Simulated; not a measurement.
# Relaxing hcp Mg, size series (36 atoms)

Wanted: the relaxed structure of hcp Mg, size series (36 atoms) and its electronic structure.

Method: Kohn-Sham DFT, PBE, PAW (set soft_2), plane waves.

## (1) Starting point

The cell holds 36 atoms: 36 Mg. Cell: a = 9.627 Å, b = 9.627 Å, c = 10.422 Å, α = 90.0°, β = 90.0°, γ = 120.0°. It derives from Mg (hcp), repeated 3×3×2. Hcp Mg (a = 3.209 Å, c = 5.211 Å), 3 x 3 x 2 conventional cells; every coordinate displaced by a Gaussian of 0.03 Å.

## (2) Single point at the start

A single point comes first, to see the forces before anything moves.

File input.yaml:

```yaml
crystal:
  lattice:
    - [9.627, 0.0, 0.0]
    - [-4.8135, 8.33723, 0.0]
    - [0.0, 0.0, 10.422]
  atoms:
    - { symbol: Mg, position: [0.00011, 0.99385, 0.00108] }
    - { symbol: Mg, position: [0.10556, 0.21783, 0.24784] }
    - { symbol: Mg, position: [0.99844, 0.00386, 0.49818] }
    - { symbol: Mg, position: [0.11166, 0.21966, 0.75175] }
    - { symbol: Mg, position: [0.99591, 0.33277, 0.00224] }
    - { symbol: Mg, position: [0.11362, 0.5536, 0.25356] }
    - { symbol: Mg, position: [0.00795, 0.33456, 0.49855] }
    - { symbol: Mg, position: [0.10284, 0.55488, 0.74915] }
    - { symbol: Mg, position: [0.99995, 0.66992, 0.99559] }
    - { symbol: Mg, position: [0.11072, 0.88687, 0.24988] }
    - { symbol: Mg, position: [0.00023, 0.66276, 0.49876] }
    - { symbol: Mg, position: [0.11824, 0.89321, 0.75028] }
    - { symbol: Mg, position: [0.33913, 0.00219, 0.9932] }
    - { symbol: Mg, position: [0.44396, 0.22198, 0.25022] }
    - { symbol: Mg, position: [0.33518, 0.99656, 0.49633] }
    - { symbol: Mg, position: [0.44737, 0.22289, 0.75137] }
    - { symbol: Mg, position: [0.34051, 0.33495, 0.00311] }
    - { symbol: Mg, position: [0.44696, 0.55591, 0.24896] }
    - { symbol: Mg, position: [0.33308, 0.33421, 0.49946] }
    - { symbol: Mg, position: [0.44491, 0.55059, 0.74954] }
    - { symbol: Mg, position: [0.33438, 0.66826, 0.99833] }
    - { symbol: Mg, position: [0.44362, 0.88486, 0.24788] }
    - { symbol: Mg, position: [0.33506, 0.67097, 0.50145] }
    - { symbol: Mg, position: [0.43884, 0.8824, 0.7575] }
    - { symbol: Mg, position: [0.6669, 0.00448, 0.00615] }
    - { symbol: Mg, position: [0.77705, 0.22021, 0.25277] }
    - { symbol: Mg, position: [0.6683, 0.99815, 0.50467] }
    - { symbol: Mg, position: [0.77548, 0.22094, 0.7493] }
    - { symbol: Mg, position: [0.66589, 0.33982, 0.99973] }
    - { symbol: Mg, position: [0.77845, 0.55479, 0.25486] }
    - { symbol: Mg, position: [0.66898, 0.33673, 0.49942] }
    - { symbol: Mg, position: [0.78322, 0.55642, 0.74679] }
    - { symbol: Mg, position: [0.6684, 0.66777, 0.00549] }
    - { symbol: Mg, position: [0.77869, 0.89027, 0.25134] }
    - { symbol: Mg, position: [0.6636, 0.66651, 0.49928] }
    - { symbol: Mg, position: [0.77444, 0.88281, 0.7506] }
kpoints:
  mp_grid: { grid: [2, 2, 2] }
hamiltonian:
  xc: pbe
scf:
  occupations: { method: cold, width: 0.15 }
output:
  forces: true
  stress: true
  populations: intrinsic
  dos:
    method: { smearing: { sigma: 0.15 } }
    de: 0.1
    projected: { site_lists: { Mg: [Mg] } }
  eigenvalues: true
```

On the command line:

```bash
> dft run input.yaml --threads 4 --pin off --max-ram 8192MiB --backend cpu --events-out ev --progress --plain --runs-dir out
```

Numbers of over 12 decimals in the logs are rounded to 6 here.

What it wrote:

```text
Engine: dft, aarch64-unknown-linux-gnu
Pseudopotentials: kind: paw
Pseudopotential: Mg, paw, valence charge 10, recommended cutoff 420 eV (normal), Mg.paw
Functional definition: PBE
  parameter kappa = 0.804
  parameter beta = 0.066725
  exchange = pbe_x(kappa = kappa, mu = beta*pi^2/3)
  correlation = pbe_c(beta = beta)
Crystal: 36 atoms, lattice volume = 836.496 Å³
Basis set: ecut = 420 eV, 16349 PW (Γ), exchange–correlation on 144×144×144 points (8 copies of the dense FFT grid, shifted against one another)
Bands: 216, of which v1, the nominal top of the filled ones, is band 180 counted from 1 (179 counted from 0)
Symmetry: 1 space group operations
Space group: P1 (ITA 1), of the structure as read, at distance tolerance 9.4e-5 Å
k-points: 8
Non-local potential: Mg, projectors of the file, l = 0: 3, l = 1: 2, l = 2: 1
PAW form: soft (Blöchl's): semilocal exchange-correlation on the pseudo side does not see the compensation charge
PAW one-centre angular grid: Mg, 110 points (default); XC on 64 Gauss nodes
Initial density: superposition of atomic densities (neutral atoms: chi_scale 0, normalization atom), corrected by the library's trained network
Initial wavefunctions: pseudopotential atomic-orbital guess
Functional: x = pbe(κ = 0.804, μ = 0.219515), c = pbe(β = 0.066725)
SCF iter   1: F=—  HF=-69255.535238 eV  |F-HF|=—  |Δ(HF+E_count)|=         —  Δρ=1.11e-3  dr2=1.66e-2  ethr=1.77e-3  ⟨swp⟩=8.2  Hψ=7598  notcnv=0
preconditioner: auto → Kerker (q_TF=auto, 2.371 Å⁻¹)  [metal: Δε(μ)=0.034 eV  Ē_g=4.788 eV  σ=0.150 eV  W_gap=0.16  n_scr=210 (ndim 8)  ℏωp=10.9 eV  f_vac=0.000  D(μ)=25.80/eV (n_scr^D=210)]
SCF iter   2: F=—  HF=-69255.535671 eV  |F-HF|=—  |Δ(HF+E_count)|=   4.33e-4  S|Δr|=    0.00e0  Δρ=7.67e-4  dr2=8.09e-3  ethr=4.61e-6  ⟨swp⟩=2.0  Hψ=2100  notcnv=0
SCF iter   3: F=—  HF=-69255.534917 eV  |F-HF|=—  |Δ(HF+E_count)|=   7.55e-4  S|Δr|=    0.00e0  Δρ=1.29e-4  dr2=2.26e-4  ethr=2.25e-6  ⟨swp⟩=2.0  Hψ=1810  notcnv=0
SCF iter   4: F=—  HF=-69255.534875 eV  |F-HF|=—  |Δ(HF+E_count)|=   4.17e-5  S|Δr|=    0.00e0  Δρ=3.40e-5  dr2=1.34e-5  ethr=6.27e-8  ⟨swp⟩=2.0  Hψ=1806  notcnv=0
SCF iter   5: F=—  HF=-69255.535004 eV  |F-HF|=—  |Δ(HF+E_count)|=   1.29e-4  S|Δr|=    0.00e0  Δρ=7.58e-6  dr2=7.01e-7  ethr=3.72e-9  ⟨swp⟩=2.0  Hψ=2982  notcnv=0
SCF iter   6: F=-69255.535004 eV  HF=-69255.535004 eV  |F-HF|=6.75e-9  |Δ(HF+E_count)|=   8.29e-8  S|Δr|=    0.00e0  Δρ=1.90e-6  dr2=4.58e-8  ethr=2.78e-11  ⟨swp⟩=11.4  Hψ=8013  notcnv=0
SCF 1 converged in 6 iterations: F = -69255.535004 eV  dr2 = 4.58e-8
  greatest PAW one-centre occupation: 1.000 electrons in one spin orbital (limit 2), on the Mg atom at site 23 (counted from 0), in its partial waves of l = 0
SCF converged after 6 iterations
Stability not checked: this state was not tested for a lower state beside it, because cold or Methfessel-Paxton smearing, or corrected tetrahedra, fill the levels in a way that the test cannot read (fill_not_monotonic; see scf.lower_state_search)
Free energy (F): -69255.535004 eV
Harris-Foulkes:  -69255.535004 eV  (|F-HF|=6.75e-9)
Internal energy: -69255.640828 eV  (E = F + TS)
E sigma→0 (E₀):  -69255.570278 eV
Entropy (-TS):   0.105824 eV (2.940 meV/atom)
Fermi energy:    5.407101 eV
Step filling:    the computed levels leave a gap of 0.0032 eV = 0.0 smearing widths at the electron count; against every level under it full and every level over it empty, smearing changes F+E_penalty+E_count by +19.421 meV and its σ→0 estimate by -15.854 meV
--- Per-component energies (eV) ---
  E_band       = -12907.834496
  E_kinetic    = 2692.299306
  E_local      = -58527.138128  (includes V_loc(G=0)·N_el)
  E_nonlocal   = 3443.991925
  E_hartree    = 20909.834738
  E_xc         = -1021.086051
  E_vxc        = -1317.135714  (∫ρ·V_xc dr)
  E_paw        = -10531.580414  (= ΣΔE_a)
  E_vpaw       = -1019.506853  (= ΣTr[D̂ρ^β])
  E_aug_tail   = -0.000127  (compensation charges beyond the density's cutoff)
  E_ewald      = -26221.962076
  E_smearing   = 0.105824  (= −TS)
  E_closure    = -0.000000  (closes the sum)
  Σ components = -69255.535004   (vs F -69255.535004, Δ=0.00e0)
--- Forces (eV/Å), atoms counted from 1 ---
  atom   1  Mg    -0.06359314     0.14869482    -0.03379536
  atom   2  Mg     0.11476924     0.07277487    -0.01897230
  atom   3  Mg     0.13446959    -0.11369471     0.08442890
  atom   4  Mg    -0.05485510     0.03896358     0.01342320
  atom   5  Mg     0.08511547     0.02975239    -0.04972933
  atom   6  Mg    -0.05323895     0.04074214    -0.13056423
  atom   7  Mg    -0.15206737    -0.02593243     0.09337975
  atom   8  Mg     0.23192594    -0.05476202     0.04503570
  atom   9  Mg     0.08587679    -0.06617799     0.14005249
  atom  10  Mg     0.03994746     0.00657150    -0.00566770
  atom  11  Mg    -0.04669554     0.12267700    -0.00789386
  atom  12  Mg    -0.12774889    -0.05431184    -0.09549292
  atom  13  Mg    -0.11439480    -0.01091604     0.23473577
  atom  14  Mg     0.03452488    -0.04270093     0.01097826
[...]
atom  35  Mg     0.08917112     0.00066428     0.05648506
  atom  36  Mg     0.00801459     0.09162011     0.03767315
  max |Σ_I F_I| component: 3.10e-6 eV/Å
--- Stress (GPa, compression-positive) ---
       -0.463547      -0.016628       0.000248
       -0.016628      -0.326046      -0.005299
        0.000248      -0.005299      -0.239472
  P = ⅓ Tr σ = -0.3430 GPa (-3.430 kbar)
--- Band table (eV; the first three rows and the last of 8) ---
  k-point 0: bands = ["-70.4920", "-70.4845", "-70.4840", "-70.4838", [... 200 levels ...], "8.2987", "8.3057", "8.3185", "8.3258", "8.3310", "8.3390", "8.3411", "8.3463", "8.3522", "8.3622", "8.3704", "9.6252"]
[...]
--- intrinsic populations: 36 sites ---
  site symbol       q [e]
     0     Mg      9.9458
     1     Mg      9.9170
     2     Mg      9.9479
[...]
35     Mg      9.9360
  spilling = 0.005859 (of n_electrons = 360.000000)
```

Wall time 27 s (4 threads of Arm Neoverse V2, shared host); peak memory 3.2 GiB.

The column dr2 measures how far the density is from self-consistency, as an energy; F and HF (Harris–Foulkes) agree once it is small.

Numbers from this run:

```
free energy                             : -69255.5350 eV
free energy per atom                    : -1923.7649 eV/atom
SCF cycles                              : 6
pressure                                : -0.343 GPa
r.m.s. force component                  : 0.08358 eV/Å
longest force                           : 0.2807 eV/Å
Fermi energy                            : 5.407 eV
levels partly filled by over 2 per cent : 21
spilling of the projection              : 0.005859
```

The r.m.s. force component of 0.084 eV/Å and the pressure of -0.34 GPa set the starting point.

Length of the force by element:

```tsv
element	coordination	atoms	mean length of the force (eV/Å)	spread	least	most
Mg	all	36	0.133	0.0579	0.0409	0.281
```

## (3) Relaxation

With the cell held, the atoms are moved downhill towards a nearby minimum.

input.yaml, the sections that differ from step 2:

```yaml
output:
  forces: true
relax:
  f_tol: 0.03
  max_steps: 53
# crystal, kpoints, hamiltonian, scf: as in step 2
```

What it wrote:

```text
[...]
Crystal: 36 atoms, lattice volume = 836.496 Å³
Basis set: ecut = 420 eV, 16349 PW (Γ), exchange–correlation on 144×144×144 points (8 copies of the dense FFT grid, shifted against one another)
Bands: 216, of which v1, the nominal top of the filled ones, is band 180 counted from 1 (179 counted from 0)
Symmetry: 1 space group operations
[...]
k-points: 8
[...]
SCF iter   1: F=—  HF=-69255.535238 eV  |F-HF|=—  |Δ(HF+E_count)|=         —  Δρ=1.11e-3  dr2=1.66e-2  ethr=1.77e-3  ⟨swp⟩=8.2  Hψ=7598  notcnv=0
[...]
SCF iter   4: F=-69255.535000 eV  HF=-69255.535001 eV  |F-HF|=8.61e-7  |Δ(HF+E_count)|=   4.37e-5  S|Δr|=    0.00e0  Δρ=3.39e-5  dr2=1.34e-5  ethr=6.25e-9  ⟨swp⟩=3.1  Hψ=5185  notcnv=0
SCF 1 converged in 4 iterations: F = -69255.535000 eV  dr2 = 1.34e-5
[...]
relax step   1: F+E_penalty+E_count = -69255.53500004 eV  Δ(F+E_penalty+E_count) = +0.000e0 eV  max|allowed force component| = 2.352e-1 eV/Å  Δτ_max = 0.0000 Å  (4 SCF iters, dr2 threshold 2.25e-5 eV, accepted)
[...]
relax step   2: F+E_penalty+E_count = -69255.64765198 eV  Δ(F+E_penalty+E_count) = -1.127e-1 eV  max|allowed force component| = 4.503e-2 eV/Å  Δτ_max = 0.0757 Å  (5 SCF iters, dr2 threshold 3.46e-6 eV, accepted)
[...]
relax step   3: F+E_penalty+E_count = -69255.65428611 eV  Δ(F+E_penalty+E_count) = -6.634e-3 eV  max|allowed force component| = 2.602e-3 eV/Å  Δτ_max = 0.0242 Å  (5 SCF iters, accepted)
SCF converged after 5 iterations
[...]
Free energy (F): -69255.654286 eV
[...]
Internal energy: -69255.764034 eV  (E = F + TS)
E sigma→0 (E₀):  -69255.690869 eV
Entropy (-TS):   0.109748 eV (3.049 meV/atom)
Fermi energy:    5.404802 eV
[...]
--- Forces (eV/Å), atoms counted from 1 ---
  atom   1  Mg    -0.00054805     0.00081082     0.00036924
  atom   2  Mg     0.00067974     0.00089335     0.00124839
  atom   3  Mg     0.00056384    -0.00072153     0.00038865
  atom   4  Mg     0.00008052     0.00040258    -0.00092810
  atom   5  Mg     0.00102741    -0.00008377    -0.00019074
  atom   6  Mg    -0.00065662    -0.00018895    -0.00050253
  atom   7  Mg    -0.00147820    -0.00031368    -0.00007700
  atom   8  Mg     0.00138653     0.00028650    -0.00085326
  atom   9  Mg    -0.00025498    -0.00101623     0.00137764
  atom  10  Mg    -0.00045219     0.00026705    -0.00040556
  atom  11  Mg    -0.00003158     0.00010027     0.00164992
  atom  12  Mg    -0.00082035    -0.00095028     0.00010435
  atom  13  Mg    -0.00040167    -0.00034786     0.00203233
  atom  14  Mg    -0.00023743     0.00022639    -0.00042113
[...]
atom  35  Mg     0.00030274    -0.00005992    -0.00030322
  atom  36  Mg     0.00067006     0.00096170    -0.00032109
  max |Σ_I F_I| component: 5.97e-6 eV/Å
--- Relaxed structure (3 steps of the walk, 3 accepted, 0 SCFs on fresh bases) ---
  F+E_penalty+E_count = -69255.65428611 eV   max|allowed force component| = 2.602e-3 eV/Å
  atoms:
    - { symbol: Mg, position: [0.000490225, 0.999620, 0.000380811] }
    - { symbol: Mg, position: [0.111512, 0.221825, 0.250329] }
    - { symbol: Mg, position: [1.000476, -0.000296978, 0.500389] }
    - { symbol: Mg, position: [0.111557, 0.221863, 0.750452] }
[...]
- { symbol: Mg, position: [0.778200, 0.888502, 0.750458] }
```

It took 40 s on 4 threads; peak memory 3.2 GiB; 2.6 min of CPU time.

Relaxation path:

```tsv
step	energy less that of the first step (eV)	largest force component (eV/Å)
1	0.0000	0.2352
2	-0.1127	0.0450
3	-0.1193	0.0026
```

The atoms that moved most (Å):

```tsv
atom	dx	dy	dz	length
Mg24	0.029	0.051	-0.073	0.093
Mg13	-0.039	-0.021	0.074	0.086
Mg8	0.082	0.003	0.013	0.083
Mg25	0.026	-0.039	-0.058	0.075
Mg29	0.045	-0.056	0.007	0.072
Mg7	-0.064	-0.013	0.020	0.068
Mg17	-0.055	-0.016	-0.028	0.064
Mg9	0.023	-0.029	0.049	0.061
```

Final coordinates:

```cif
data_structure
_symmetry_space_group_name_H-M 'P 1'
_symmetry_Int_Tables_number 1
_cell_length_a 9.6270
_cell_length_b 9.6270
_cell_length_c 10.4220
_cell_angle_alpha 90.000
_cell_angle_beta 90.000
_cell_angle_gamma 120.000
_cell_volume 836.50
loop_
_atom_site_label
_atom_site_type_symbol
_atom_site_fract_x
_atom_site_fract_y
_atom_site_fract_z
_atom_site_occupancy
Mg1 Mg 0.00049 0.99962 0.00038 1
Mg2 Mg 0.11151 0.22183 0.25033 1
Mg3 Mg 0.00048 0.99970 0.50039 1
Mg4 Mg 0.11156 0.22186 0.75045 1
Mg5 Mg 0.00042 0.33302 0.00045 1
Mg6 Mg 0.11163 0.55522 0.25042 1
Mg7 Mg 0.00057 0.33303 0.50044 1
Mg8 Mg 0.11150 0.55520 0.75044 1
Mg9 Mg 0.00056 0.66645 0.00032 1
Mg10 Mg 0.11164 0.88857 0.25037 1
Mg11 Mg 0.00051 0.66636 0.50030 1
Mg12 Mg 0.11170 0.88865 0.75032 1
Mg13 Mg 0.33390 0.99973 0.00029 1
Mg14 Mg 0.44494 0.22188 0.25037 1
Mg15 Mg 0.33391 0.99967 0.50027 1
Mg16 Mg 0.44498 0.22191 0.75034 1
Mg17 Mg 0.33383 0.33300 0.00041 1
Mg18 Mg 0.44492 0.55519 0.25037 1
Mg19 Mg 0.33376 0.33293 0.50037 1
Mg20 Mg 0.44489 0.55511 0.75038 1
Mg21 Mg 0.33380 0.66629 0.00039 1
Mg22 Mg 0.44491 0.88848 0.25041 1
Mg23 Mg 0.33384 0.66640 0.50044 1
Mg24 Mg 0.44491 0.88846 0.75050 1
Mg25 Mg 0.66720 0.99977 0.00054 1
Mg26 Mg 0.77821 0.22191 0.25051 1
Mg27 Mg 0.66716 0.99968 0.50055 1
Mg28 Mg 0.77821 0.22186 0.75047 1
Mg29 Mg 0.66720 0.33316 0.00040 1
Mg30 Mg 0.77829 0.55526 0.25041 1
Mg31 Mg 0.66719 0.33311 0.50039 1
Mg32 Mg 0.77832 0.55532 0.75036 1
Mg33 Mg 0.66713 0.66639 0.00047 1
Mg34 Mg 0.77825 0.88856 0.25044 1
Mg35 Mg 0.66712 0.66635 0.50043 1
Mg36 Mg 0.77820 0.88850 0.75046 1
```

The relaxation changed the energy by -3.31 meV/atom, and atoms moved by 0.051 Å r.m.s., 0.093 Å at most.

## (4) Local order after relaxation

Bonds before and after, by the cutoffs listed below:

```tsv
pair	bonds before	bonds after	mean before (Å)	mean after (Å)	spread before (Å)	spread after (Å)
Mg-Mg	216	216	3.204	3.203	0.042	0.006
```

Density 1.74 g/cm³, 23.24 Å³ an atom.

Pair distribution function in bins of 0.2 Å:

```tsv
r (Å)	total
3.10	5.50
3.30	5.35
3.50	0.00
3.70	0.00
3.90	0.00
4.10	0.00
4.30	0.00
4.50	2.71
4.70	0.00
4.90	0.00
5.10	0.00
5.30	0.68
5.50	5.35
5.70	0.00
5.90	0.00
6.10	2.96
6.30	0.00
6.50	1.34
6.70	0.00
6.90	0.00
7.10	2.15
7.30	0.00
7.50	0.00
7.70	1.91
7.90	0.90
```

Bonds by pair of elements; cutoffs follow the first minimum of g(r), held within bounds set by covalent radii, and pairs that aren't listed don't count as bonded:

```tsv
pair A-B	cutoff (Å)	bonds	mean length (Å)	spread (Å)	shortest (Å)	B about A	A about B
Mg-Mg	3.62	216	3.20	0.006	3.20	12	12
```

How many atoms have how many bonded neighbours:

```tsv
element	mean	12
Mg	12	36
```

Counting bonds as in the table, all Mg atoms have 12 bonded neighbours.

(Continued in part 2 of 2.)

[Logs are printed without paths, hosts, clocks, repeated set-up lines and the standing remarks that a program may print on its own settings, such as how far it seeks lower states.]

[Hosts, paths, dates, database ids (printed as entryN), source tags and the programs' standing remarks are cut or masked in the printed files.]
